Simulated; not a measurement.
# Band gap of SrCl2 (fluorite (111) film, 2 layers) from density functionals to GW

Wanted: a ladder of band gaps for SrCl2 (fluorite (111) film, 2 layers), cheapest first.

Main program and level: unnamed code; density functionals, hybrids and G0W0, plane waves, PAW.

### 1. The starting structure

The cell holds 6 atoms: 4 Cl and 2 Sr. Cell: a = 4.933 Å, b = 4.933 Å, c = 34.600 Å, α = 90.0°, β = 90.0°, γ = 120.0°. It derives from SrCl2. Vacuum lies along c.

Coordinates:

```cif
data_structure
_symmetry_space_group_name_H-M 'P 1'
_symmetry_Int_Tables_number 1
_cell_length_a 4.9333
_cell_length_b 4.9333
_cell_length_c 34.6000
_cell_angle_alpha 90.000
_cell_angle_beta 90.000
_cell_angle_gamma 120.000
_cell_volume 729.25
loop_
_atom_site_label
_atom_site_type_symbol
_atom_site_fract_x
_atom_site_fract_y
_atom_site_fract_z
_atom_site_occupancy
Cl1 Cl 0.66667 0.33333 0.52840 1
Sr2 Sr 0.00000 0.00000 0.55423 1
Cl3 Cl 0.33333 0.66667 0.58236 1
Cl4 Cl 0.33333 0.66667 0.41764 1
Sr5 Sr 0.66667 0.33333 0.44577 1
Cl6 Cl 0.00000 0.00000 0.47160 1
```

The structure was relaxed with LDA (ions only). The runs that relaxed it are not among those shown. The default PAW set here is soft_2. Its files were made with PBE. The Coulomb interaction is cut off across the vacuum.

### 2. LDA on the 6×6×1 mesh

The cheap functional maps the bands first; the places of the edges decide which points the dearer methods must see.

This step: DFT, LDA, plane waves, PAW.

Contents of input.yaml:

```yaml
crystal:
  lattice:
    - [4.9332718803, 0.0, 0.0]
    - [-2.4666359402, 4.2723387721, 0.0]
    - [0.0, 0.0, 34.6]
  atoms:
    - { symbol: Cl, position: [0.6666666667, 0.3333333333, 0.5283983779] }
    - { symbol: Sr, position: [0.0, 0.0, 0.5542290887] }
    - { symbol: Cl, position: [0.3333333333, 0.6666666667, 0.5823571795] }
    - { symbol: Cl, position: [0.3333333333, 0.6666666667, 0.4176428205] }
    - { symbol: Sr, position: [0.6666666667, 0.3333333333, 0.4457709113] }
    - { symbol: Cl, position: [0.0, 0.0, 0.4716016221] }
  periodic: [true, true, false]
kpoints:
  mp_grid: { grid: [6, 6, 1] }
  band_path:
    path:
      - [0, 0, 0]
      - [0.5, 0, 0]
      - [0.3333333333333, 0.3333333333333, 0]
      - [0, 0, 0]
    npoints: 10
hamiltonian:
  xc: lda
scf:
  occupations: { method: fermi_dirac, width: 0.02 }
  n_extra_bands: 6
output:
  eigenvalues: true
  forces: true
  stress: true
  write_density: true
  write_potential: true
  elf: true
  volumetric_format: npy
```

Launch:

```sh
dft run input.yaml --threads 4 --pin off --max-ram 17510MiB --backend cpu --events-out ev --progress --plain --runs-dir out
```

Numbers of over 12 decimals in the logs are rounded to 6 here.

Output:

```text
scf.n_extra_bands = 6 over 24 filled bands (N_el = 48.0): the run solves 30 bands
Engine: dft, aarch64-unknown-linux-gnu
Pseudopotentials: kind: paw
Pseudopotential: Cl, paw, valence charge 7, recommended cutoff 420 eV (normal), Cl.paw
Pseudopotential: Sr, paw, valence charge 10, recommended cutoff 420 eV (normal), Sr.paw
Functional definition: SPW92
  exchange = slater_x
  correlation = pw_c
Crystal: 6 atoms, lattice volume = 729.251 Å³
Basis set: ecut = 420 eV, 14269 PW (Γ)
Bands: 30, of which v1, the nominal top of the filled ones, is band 24 counted from 1 (23 counted from 0)
Symmetry: 12 space group operations
Space group: P-3m1 (ITA 164), of the structure as read, at distance tolerance 9.0e-5 Å
k-points: 7 of 36
Non-local potential: Cl, projectors of the file, l = 0: 2, l = 1: 2, l = 2: 2
Non-local potential: Sr, projectors of the file, l = 0: 3, l = 1: 2, l = 2: 2
PAW form: soft (Blöchl's): semilocal exchange-correlation on the pseudo side does not see the compensation charge
PAW frozen core: Cl, regenerated for the run's functional, and the local potential with it (the file was generated under x = pbe(κ = 0.804, μ = 0.219515), c = pbe(β = 0.066725))
PAW frozen core: Sr, regenerated for the run's functional, and the local potential with it (the file was generated under x = pbe(κ = 0.804, μ = 0.219515), c = pbe(β = 0.066725))
PAW one-centre angular grid: Cl, 110 points (default); XC on 64 Gauss nodes
PAW one-centre angular grid: Sr, 110 points (default); XC on 64 Gauss nodes
Initial density: superposition of atomic densities (neutral atoms: chi_scale 0, normalization atom), corrected by the library's trained network
Initial wavefunctions: pseudopotential atomic-orbital guess
Functional: x = slater, c = lda
SCF iter   1: F=—  HF=-11079.315218 eV  |F-HF|=—  |Δ(HF+E_count)|=         —  Δρ=2.89e-3  dr2=6.09e-2  ethr=1.77e-3  ⟨swp⟩=20.3  Hψ=2177  notcnv=0
preconditioner: auto → Resta (q_TF=auto, 1.734 Å⁻¹)  ε∞=1.5  [insulator: Δε(μ)=4.903 eV  Ē_g=13.189 eV  σ=0.020 eV  W_gap=1.00  n_scr=84 (ndim 8)  ℏωp=9.1 eV  f_vac=0.747  D(μ)=0.00/eV (n_scr^D=0)  ε∞_Penn≈1.5  vacuum switching on, ρ_ref=1.3e-2 e/Å³]
SCF iter   2: F=—  HF=-11079.301641 eV  |F-HF|=—  |Δ(HF+E_count)|=   1.36e-2  Δρ=1.31e-3  dr2=6.75e-3  ethr=1.27e-4  ⟨swp⟩=4.3  Hψ=521  notcnv=0  defer=9
SCF iter   3: F=—  HF=-11079.300408 eV  |F-HF|=—  |Δ(HF+E_count)|=   1.23e-3  Δρ=3.64e-4  dr2=6.50e-4  ethr=1.41e-5  ⟨swp⟩=2.4  Hψ=370  notcnv=0  defer=9
SCF iter   4: F=—  HF=-11079.300384 eV  |F-HF|=—  |Δ(HF+E_count)|=   2.40e-5  Δρ=3.97e-5  dr2=1.30e-5  ethr=1.36e-6  ⟨swp⟩=2.7  Hψ=441  notcnv=0  defer=9
SCF iter   5: F=—  HF=-11079.300334 eV  |F-HF|=—  |Δ(HF+E_count)|=   5.00e-5  Δρ=1.32e-5  dr2=1.04e-6  ethr=2.71e-8  ⟨swp⟩=2.9  Hψ=419  notcnv=0  defer=9
SCF iter   6: F=—  HF=-11079.300334 eV  |F-HF|=—  |Δ(HF+E_count)|=   1.07e-7  Δρ=3.43e-6  dr2=1.18e-7  ethr=2.08e-10  ⟨swp⟩=27.0  Hψ=2696  notcnv=0
SCF iter   7: F=-11079.300334 eV  HF=-11079.300334 eV  |F-HF|=1.74e-8  |Δ(HF+E_count)|=   1.66e-8  Δρ=1.38e-6  dr2=2.31e-8  ethr=2.08e-10  ⟨swp⟩=13.0  Hψ=1856  notcnv=0
SCF 1 converged in 7 iterations: F = -11079.300334 eV  dr2 = 2.31e-8
[...]
NSCF: frozen V_eff on 31 k-points
WARN: The output density's exchange-correlation potential varies sharply where the density is thin. Do not read a vacuum level from v_tot or v_xc, or from such a field of the output density. On a cell that repeats whose density bears no net charge and no dipole along the vacuum's axis use v_es (v_loc + v_h of the components); under efield.dipole_correction with no amplitude use v_es + v_field, which holds any externa [...]
SCF converged after 7 iterations
Free energy (F): -11079.300334 eV
Harris-Foulkes:  -11079.300334 eV  (|F-HF|=1.74e-8)
Internal energy: -11079.300334 eV  (E = F + TS)
E sigma→0 (E₀):  -11079.300334 eV
Fermi energy:    -4.664716 eV
--- Per-component energies (eV) ---
  E_band       = -779.536599
  E_kinetic    = 1134.260894
  E_local      = -64095.069064  (includes V_loc(G=0)·N_el)
  E_nonlocal   = 532.613238
  E_hartree    = 31269.052172
  E_xc         = -766.990710
  E_vxc        = -809.689894  (∫ρ·V_xc dr)
  E_paw        = -7695.270840  (= ΣΔE_a)
  E_vpaw       = -79.766613  (= ΣTr[D̂ρ^β])
  E_aug_tail   = 0.000394  (compensation charges beyond the density's cutoff)
  E_ewald      = 28540.753344
  E_core_change = 1.350238  (= ΣΔE_core)
  E_smearing   = -0.000000  (= −TS)
  E_closure    = 0.000000  (closes the sum)
  Σ components = -11079.300334   (vs F -11079.300334, Δ=0.00e0)
--- Forces (eV/Å), atoms counted from 1 ---
  atom   1  Cl     0.00000000     0.00000000    -0.00113634
  atom   2  Sr     0.00000000     0.00000000    -0.00091592
  atom   3  Cl    -0.00000000    -0.00000000    -0.00050450
  atom   4  Cl     0.00000000     0.00000000     0.00050450
  atom   5  Sr    -0.00000000    -0.00000000     0.00091592
  atom   6  Cl     0.00000000    -0.00000000     0.00113634
  max |Σ_I F_I| component: 2.89e-18 eV/Å
--- 2D stress c σ (N/m, compression-positive) ---
       -2.978118       0.000000       0.000000
        0.000000      -2.978118       0.000000
        0.000000       0.000000       0.000000
  P = ½ c Tr σ = -2.9781 N/m
--- Band table (eV; the first three rows and the last of 7) ---
  k-point 0: bands = [... 20 lower, -7.7114, -7.6012, -7.4450, -7.4450, -2.1770, -1.4734 (-1.4734°), -1.1147, -1.1147, ... 2 higher]
  k-point 1: bands = [... 20 lower, -7.6400, -7.5141, -7.4621, -7.4111, -1.7791, -1.3330 (-1.3330°), -0.9720 (-0.9720°), -0.9648 (-0.9648°), ... 2 higher]
  k-point 2: bands = [... 20 lower, -7.5605, -7.5429, -7.4554, -7.2400, -1.4430, -1.0492 (-1.0492°), -0.8418 (-0.8418°), -0.7675 (-0.7675°), ... 2 higher]
  k-point 6: bands = [... 20 lower, -7.5036, -7.4627, -7.4627, -7.2301, -1.2475, -0.8576, -0.8576, -0.3939, ... 2 higher]
  ° read free of the cell's end (the report's vacuum.weakly_bound_levels)
```

Wall time 10 s (4 threads of Arm Neoverse V1, shared host); peak memory 0.96 GiB.

In the SCF lines HF is the Harris–Foulkes energy and dr2 the Hartree energy of the density residual, in eV; the loop may stop once dr2 is under the threshold and the program's other checks hold. Hψ counts applications of the Hamiltonian.

Numbers from this step:

- filled bands: 24
- gap: 5.010 eV
- valence top at: M
- conduction bottom at: Γ
- least direct gap: 5.268 eV
- cell height: 34.6 Å
- thickness between outer atoms: 5.699 Å
- ionisation potential (top face): 7.187 eV
- electron affinity (top face): 2.177 eV

The gap is indirect, with the least direct gap 0.26 eV higher.

### 3. LDA+SOC on the 6×6×1 mesh

Spin-orbit coupling can split or shift the edges; a non-collinear run measures by how much.

This step: DFT, LDA with spin-orbit coupling, plane waves, PAW.

input.yaml, the sections that differ from step 2:

```yaml
kpoints:
  mp_grid: { grid: [6, 6, 1] }
  band_path:
    path: [[0.0, 0.0, 0.0], [0.5, 0.0, 0.0], [0.3333333333, 0.3333333333, 0.0]]
    npoints: 1
scf:
  occupations: { method: fixed }
  n_extra_bands: 12
magnetization:
  noncollinear: true
  spin_orbit: true
output:
  eigenvalues: true
  forces: true
  stress: true
# crystal, hamiltonian: as in step 2
```

Output:

```text
[...]
non-collinear run that drives no moment, with spin-orbit: no starting moment large enough to seed its density (crystal.atoms[].spin), no starting occupations that ask for one, no magnetisation constraint and no magnetic field, so the semilocal B_xc is pinned to zero
Crystal: 6 atoms, lattice volume = 729.251 Å³
Basis set: ecut = 420 eV, 14269 PW (Γ)
Bands: 60, of which v1, the nominal top of the filled ones, is band 48 counted from 1 (47 counted from 0)
Symmetry: 12 space group operations + 12 with time reversal
[...]
k-points: 7 of 36
Projection manifold: j_resolved (fully-relativistic pseudo-atomic orbitals)
[...]
atom   5  Sr    -0.00000000    -0.00000000     0.00089970
  atom   6  Cl    -0.00000000    -0.00000000     0.00108103
  max |Σ_I F_I| component: 4.05e-18 eV/Å
--- 2D stress c σ (N/m, compression-positive) ---
       -2.978802       0.000000       0.000000
       -0.000000      -2.978802      -0.000000
        0.000000       0.000000       0.000000
  P = ½ c Tr σ = -2.9788 N/m
--- Band table (eV; the first three rows and the last of 7) ---
  k-point 0: bands = [... 44 lower, -7.4717, -7.4717, -7.3946, -7.3946, -2.1766, -2.1766, -1.4734 (-1.4734°), -1.4734 (-1.4734°), ... 8 higher]
  k-point 1: bands = [... 44 lower, -7.4462, -7.4462, -7.3991, -7.3991, -1.7789, -1.7789, -1.3329 (-1.3329°), -1.3329 (-1.3329°), ... 8 higher]
  k-point 2: bands = [... 44 lower, -7.4448, -7.4448, -7.2370, -7.2370, -1.4425, -1.4425, -1.0501 (-1.0501°), -1.0501 (-1.0501°), ... 8 higher]
  k-point 6: bands = [... 44 lower, -7.4557, -7.4557, -7.2272, -7.2272, -1.2473, -1.2473, -0.8638, -0.8638, ... 8 higher]
  ° read free of the cell's end (the report's vacuum.weakly_bound_levels)
[key lines of the parts left out:]
SCF converged after 8 iterations
Magnetization: |M| = 0.0000 μB,  M = (+0.0000, +0.0000, +0.0000) μB
Free energy (F): -11080.513600 eV
Fermi energy:    -7.184742 eV
```

Run time: 40 s. Hardware: 4 threads; peak memory 2.4 GiB.

Numbers from this step:

* gap: 5.008 eV
* valence top at: M
* conduction bottom at: Γ
* least direct gap: 5.218 eV
* cell height: 34.6 Å
* thickness between outer atoms: 5.699 Å
* ionisation potential (top face): 7.185 eV
* electron affinity (top face): 2.177 eV

The gap is that of LDA.

### 4. HSE06 on the 3×3×1 mesh

HSE06 mixes in a quarter of exact exchange at short range. Exchange couples all pairs of k points, which makes a full band path dear, so levels are read on the mesh and at chosen points.

This step: DFT, HSE06, plane waves, PAW.

input.yaml: that of step 3 with these lines changed.

```diff
@@ -14,3 +14,3 @@
 kpoints:
-  mp_grid: { grid: [6, 6, 1] }
+  mp_grid: { grid: [3, 3, 1] }
   band_path:
@@ -19,12 +19,11 @@
 hamiltonian:
-  xc: lda
+  xc: hse06
 scf:
   occupations: { method: fixed }
-  n_extra_bands: 12
-magnetization:
-  noncollinear: true
-  spin_orbit: true
+  n_extra_bands: 6
 output:
   eigenvalues: true
-  forces: true
-  stress: true
+  write_density: true
+  write_potential: true
+  elf: true
+  volumetric_format: npy
```

Output:

```text
[...]
davidson cushion auto → on  (no smearing: the cushion is to keep the highest requested band from converging to the state above it; pin scf.eigensolver.cushion to override)
Crystal: 6 atoms, lattice volume = 729.251 Å³
Basis set: ecut = 420 eV, 14269 PW (Γ)
Bands: 30, of which v1, the nominal top of the filled ones, is band 24 counted from 1 (23 counted from 0)
[... 1 set-up line as in the run before ...]
[...]
k-points: 3 of 9
[...]
Internal energy: -11429.292574 eV  (E = F + TS)
E sigma→0 (E₀):  -11429.292574 eV
Fermi energy:    -7.931153 eV
[...]
--- Band table (eV) ---
  k-point 0: bands = [... 20 lower, -8.4326, -8.3161, -8.1548, -8.1548, -1.4088, -0.9359, -0.1115, -0.1115, ... 2 higher]
  k-point 1: bands = [... 20 lower, -8.2763, -8.2449, -8.1651, -7.9477, -0.5197, -0.3101, -0.1862, 0.1492, ... 2 higher]
  k-point 2: bands = [... 20 lower, -8.2269, -8.1566, -8.1566, -7.9312, -0.2713, 0.0490, 0.0490, 0.4482, ... 2 higher]
  the weakly bound empty levels are not read free of the cell's end (exact_exchange)
[key lines of the parts left out:]
Free energy (F): -11429.292574 eV
```

Wall time 92 s (4 threads); peak memory 1.4 GiB; 5.6 min of CPU time.

Numbers from this step:

- gap: 6.477 eV
- valence top at: M
- conduction bottom at: Γ
- least direct gap: 6.746 eV
- ionisation potential (top face): 7.886 eV
- electron affinity (top face): 1.409 eV

The gap stands +1.47 eV against LDA.

### 5. G0W0@LDA, 3×3×1 mesh, 867 empty bands, screening to 65 eV

G0W0 replaces the xc potential by the self-energy, built once from these orbitals. Only a window of levels is corrected, while the sums run over the empty bands that the input names.

This step: G0W0 on LDA, plane waves, PAW.

input.yaml: that of step 4 with these lines changed.

```diff
@@ -15,15 +15,12 @@
   mp_grid: { grid: [3, 3, 1] }
-  band_path:
-    path: [[0.0, 0.0, 0.0], [0.5, 0.0, 0.0], [0.3333333333, 0.3333333333, 0.0]]
-    npoints: 1
 hamiltonian:
-  xc: hse06
+  xc: lda
 scf:
   occupations: { method: fixed }
-  n_extra_bands: 6
-output:
-  eigenvalues: true
-  write_density: true
-  write_potential: true
-  elf: true
-  volumetric_format: npy
+  convergence: { dr2_threshold: 1.0e-10 }
+gw:
+  n_empty_bands: 867
+  ecut_chi: 65.0
+  qp_bands: [v2, c2]
+  qp_kpoints: band_edges
+  screening: { model: contour_deformation }
```

Output:

```text
[...]
Crystal: 6 atoms, lattice volume = 729.251 Å³
Basis set: ecut = 420 eV, 14269 PW (Γ)
Bands: 30, of which v1, the nominal top of the filled ones, is band 24 counted from 1 (23 counted from 0)
[... 1 set-up line as in the run before ...]
[...]
k-points: 3 of 9
[...]
1    25     -1.4420    -5.1886    -3.2233   -10.1400  0.8537     0.3160     0.2860  root
     1    26     -1.0483    -4.1372    -2.7165    -8.3606  0.8678     0.4810     0.4585  root
     2    23     -7.4613   -20.6235     2.4767   -16.5746  0.8039    -9.0638    -9.0334  root
     2    24     -7.2289   -20.7042     2.5187   -16.5910  0.8017    -8.8561    -8.8234  root
     2    25     -1.2465    -5.6385    -3.3058   -10.6768  0.8483     0.5167     0.4860  root
     2    26     -0.8567    -5.0678    -3.2302   -10.0774  0.8536     0.9575     0.9227  root
[key lines of the parts left out:]
SCF converged after 10 iterations
Free energy (F): -11079.299033 eV
Fermi energy:    -7.228875 eV
```

Wall time 4 min (4 threads); peak memory 6.6 GiB.

This step gave:

| Quantity | Value |
| --- | --- |
| bands summed | 891 |
| plane waves in the screening matrix | 879 |
| G0W0 gap on the mesh | 7.915 eV |
| k of the valence top | 0.3333, 0.3333, 0 |
| k of the conduction bottom | 0, 0, 0 |
| starting gap on the mesh | 5.053 eV |
| least direct G0W0 gap on the computed points | 8.127 eV |

The gap on the mesh goes from 5.05 eV to 7.92 eV, a correction of +2.86 eV. Between the two edge states, bare exchange in place of the xc potential would open the gap by 8.02 eV, and correlation takes back 5.15 eV. The start differs from the 5.01 eV found before because this mesh misses an edge.

### 6. Gap and cost by level

Times are wall times on 4 threads of Arm Neoverse V1, shared host, good to a factor of about two. G0W0 rows are gaps on the mesh, lowered by the amount that the mesh misses the start's edges, a rough step that assumes the same correction there, and left as they are where G0W0 moved an edge. Each GW time includes its own self-consistent start, and the row with a band path holds that path's cost.

```
   level   mesh  empty bands, cutoff  gap (eV)  least direct gap (eV)   time
     LDA  6×6×1                    -      5.01                   5.27   10 s
 LDA+SOC  6×6×1                    -      5.01                   5.22   40 s
   HSE06  3×3×1                    -      6.48                   6.75   92 s
G0W0@LDA  3×3×1           867, 65 eV      7.87                      -  4 min
```

### 7. Outcome

* LDA: 5.01 eV
* LDA+SOC: 5.01 eV
* HSE06: 6.48 eV
* G0W0@LDA: 7.87 eV (891 bands)
* how G0W0 is read: gap on the mesh, lowered by the amount that the mesh misses the start's edges, a rough step that assumes the same correction there
* known limits: not at the basis limit; coarse mesh for a sheet; no spin-orbit coupling

No functional comes within 0.25 eV of G0W0@LDA. Of the functionals, HSE06 lies nearest G0W0@LDA (−1.40 eV), at 0.38 times its time. Spin-orbit coupling changes the LDA gap by −0.001 eV; only rows marked SOC hold it. Bands and cutoff are finite, so the gap is not at the basis limit. The miss can reach some tenths of an eV and take either sign; the mesh is an error of its own. In a film the band edges may be surface states, so its gap need not approach the bulk's. At these cutoffs the gaps of films stand short of the band limit, often by tenths of an eV, while the trend with thickness is less touched. The mesh in the plane is coarse for a sheet; gap and any exciton binding can still move on denser ones.

[Paths, hosts, dates, memory and timing lines, banners, echoed tables and standing remarks are left out of the program output.]

[Logs are printed without paths, hosts, clocks, repeated set-up lines and the standing remarks that a program may print on its own settings, such as how far it seeks lower states.]

[Runs of the session that timed out or met a known fault of the program may be left out.]

[Cells called generated may have been cut or substituted from an entry of the Crystallography Open Database or the Materials Project.]

[Hosts, paths, dates, database ids (printed as entryN), source tags and the programs' standing remarks are cut or masked in the printed files.]
